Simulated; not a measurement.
# Stark shift of the band gap in a hypothetical AA-stacked 1T-GeClI bilayer

I want to know how far a gate can tune the gap of this bilayer, and whether the shift shows where its electron and hole sit. The compound is hypothetical: its cell was built on the 1T structure type and relaxed. Both layers point their dipoles the same way. I fit the gaps at four fields and the zero-field gap, then test the fit at a stronger field that I have kept out of it.

## From the field to a law for the gap

The electron has charge −e, so a field F along +z adds eFz to its energy. The induced charge weakens this. I therefore write the change of the self-consistent potential as a series in F:

δV(z) = eF ζ(z) + F² η(z) + …

Here ζ is the screened coordinate, and η describes the change of the screening with field. The field keeps the in-plane periodicity, so it mixes only states of the same in-plane wave vector. I take the wave vectors of the two edges as fixed. Perturbation theory for an edge state n then gives

δE_n = eF⟨n|ζ|n⟩ + F²⟨n|η|n⟩ + e²F² Σ_m |⟨m|ζ|n⟩|²/(E_n − E_m), with m ≠ n.

I subtract the valence edge v from the conduction edge c and stop at F², which is reasonable while the mixing is weak:

E_g = E₀ + aF + bF²

a = e(⟨c|ζ|c⟩ − ⟨v|ζ|v⟩) = e(z_c − z_v)/ε_eff

The last form defines ε_eff. With d = |z_c − z_v|, the length d/ε_eff is the effective separation of electron and hole. A mirror plane parallel to the layers or an inversion centre would make the gap the same for F and −F, so a would vanish. This polar stack has neither; its mirror planes stand upright on the layers and leave the field as it is.

The coefficient b collects the η terms and the sums. In the sums, mixing with states on the same side of the gap narrows it, and mixing across the gap widens it.

Dividing by F leaves a straight line:

Y = (E_g − E₀)/F = a + bF

| quantity | symbol | value | unit | origin |
| --- | --- | --- | --- | --- |
| gap without field | E_0 | 1.9373 | eV | computed [1] |
| withheld field, as in the vacuum outside | F^* | 0.3 | V/Å | setting of the series |
| distance between the outermost atomic planes | t | 9.573 | Å | computed [1] |

[1] Computed: unnamed code, plane-wave DFT, PBE-D3(BJ), built-in PAW.

The gaps are Kohn–Sham gaps from plane-wave DFT with PBE-D3(BJ). F is the field in the vacuum outside, and the atoms stay at their zero-field places.

## The line

I minimise Σ(Y − a − bF)². Setting the derivative with respect to a to zero gives a = Ȳ − bF̄. With u = F − F̄ and w = Y − Ȳ, the derivative with respect to b gives Σu(w − bu) = 0, hence b = S_xy/S_xx.

Fitted rows; u = F less its mean, w = Y less its mean; the sums of the last two columns are S_xx and S_xy (computed: unnamed code, plane-wave DFT, PBE-D3(BJ), built-in PAW):

| E_g (eV) | F (V/Å) | Y (e Å) | u | w | u² | u·w |
| --- | --- | --- | --- | --- | --- | --- |
| 2.0089 | −0.05 | −1.432 | −0.125 | −0.0015 | 0.015625 | 0.00018750 |
| 1.8658 | 0.05 | −1.430 | −0.025 | 0.0005 | 0.000625 | −0.00001250 |
| 1.7943 | 0.10 | −1.430 | 0.025 | 0.0005 | 0.000625 | 0.00001250 |
| 1.6514 | 0.20 | −1.430 | 0.125 | 0.0005 | 0.015625 | 0.00006250 |
| sum | 0.30 | −5.722 |  |  | 0.032500 | 0.00025000 |
| mean | 0.075 | −1.4305 |  |  |  |  |

b = 2.5000×10⁻⁴ e V / 0.032500 V²/Å² = 0.00769 e Å²/V

a = −1.4305 − 0.00769 × 0.075 = −1.4311 e Å

Residuals of the line, Y less (intercept + slope × F) (arithmetic):

| F | Y | line | residual |
| --- | --- | --- | --- |
| −0.05 | −1.432 | −1.4315 | −0.0005 |
| 0.05 | −1.430 | −1.4307 | 0.0007 |
| 0.10 | −1.430 | −1.4303 | 0.0003 |
| 0.20 | −1.430 | −1.4296 | −0.0004 |

For the scatter I take the residuals unrounded from the printed a and b, add their squares, divide by n − 2 = 2 and take the root:

s = 7.3×10⁻⁴ e Å

The quadratic coefficient needs a closer look. At −0.05 V/Å the gap widens, and at +0.05 V/Å it narrows, by amounts that differ only by one unit in the last printed digit. If the widening were smaller by that unit, all four tabulated Y would be −1.430 e Å and b would vanish. The positive sign of b is therefore not established, and I look for no cause of it. The four fitted gaps say only that |b| is no more than about 0.02 e Å²/V.

## Separation, tuning and prediction

In e Å, the number |a| is a length in Å. As a share of the distance between the outermost atomic planes it is

|a|/t = 1.4311 Å / 9.573 Å = 0.15

Since 1 V/nm is 0.1 V/Å, the tuning at small field is

dE_g/dF = −1.4311 × 0.1 × 10³ = −143 meV per V/nm

For the withheld field F∗ = 0.3 V/Å, both terms give

E∗ = 1.9373 + 0.3000 × (−1.4311 + 0.00769 × 0.3000) = 1.509 eV

and the linear term alone gives

E∗ₗᵢₙ = 1.9373 − 1.4311 × 0.3000 = 1.508 eV

This is an extrapolation, so I also work out the standard error of Y there:

σ_pred = s√[1 + 1/n + (F∗ − F̄)²/S_xx]

σ_pred = 7.3×10⁻⁴ × √(1 + 1/4 + 0.2250²/0.032500) = 0.0012 e Å

Multiplied by F∗, this is about 0.4 meV in the gap. The calculations are deterministic, so I use it as a yardstick for misfit and numerical noise, not as a probability.

| step | symbol | value | unit |
| --- | --- | --- | --- |
| slope, the quadratic coefficient | b | 0.00769 | e Å²/V |
| intercept, the linear coefficient | a | −1.4311 | e Å |
| scatter about the line | s | 7.3×10⁻⁴ | e Å |
| predicted gap, linear and quadratic terms | E^* | 1.509 | eV |
| predicted gap, linear term alone | E^*_lin | 1.508 | eV |
| standard error of Y at the withheld field | σ_pred | 0.0012 | e Å |
| effective separation as a share of the thickness | ∣a∣/t | 0.15 | – |
| tuning of the gap per V/nm at small field | dE_g/dF | −143 | meV per V/nm |

| quantity | model | reference value | unit | model less reference |
| --- | --- | --- | --- | --- |
| gap at 0.3 V/Å, two terms | 1.509 | 1.509 (a) | eV | 0 |
| the same, linear term alone | 1.508 | 1.509 (a) | eV | −0.0010 |

(a) Full calculation of the withheld field, by the program, plane-wave DFT, PBE-D3(BJ), built-in PAW.

## What the hit says of this bilayer

The two-term prediction agrees with the full calculation. The linear one is lower by a single unit of the last printed digit. Read to more digits, the full calculation shows the narrowing slow slightly at the stronger fields, by one or two meV at 0.3 V/Å, so the straight line is close but not exact. Both sides come from the same level of theory: the hit supports the nearly linear shift, not the size of the gap, which a semilocal functional makes too small.

The negative a shows that the conduction edge lies at lower z than the valence edge. That they lie in different layers is argued, not shown. A single layer is roughly 3 Å thick, and with ε_eff of roughly 3 to 5 two states inside it could hardly reach an effective separation above 1 Å. The same screening turns the fitted value into a true distance of roughly 4 to 7 Å, which suits neighbouring layers. The built-in dipoles offer a reason: they raise the electron energy in one layer, which then holds the valence edge, and lower it in the other, which holds the conduction edge. A positive field adds to this step.

The small b adds that neither edge is strongly shared between the layers. A shared edge would have a partner some tenths of an eV away, with a matrix element of ζ of about half the fitted effective separation, 0.7 Å, or more. The sum would then contribute about −1 e Å²/V or beyond, far outside what the data allow, unless other terms happened to cancel it.

The line must fail in a reversed field strong enough to undo the built-in step, because the edges then mix and change layers. It also fails in a forward field strong enough to pull states from the vacuum below the conduction edge. In a real static field the ions would move as well, and their added screening would probably reduce |a|. Spin–orbit coupling, left out here, matters for iodine; it should alter E₀ more than a, provided the edges keep their character.

Wall times in the study that this comes from, which may hold more runs than are used here (PBE-D3(BJ), GeICl, 6 atoms, k-mesh 18×18×1, cutoff 420 eV), all on 4 threads of Intel Xeon Platinum 8559C (Emerald Rapids), shared host:

| run | runs | wall time |
| --- | --- | --- |
| SCF, bands and DOS | 2 | 24 to 27 s each |
| SCF and bands | 4 | 18 to 19 s each |
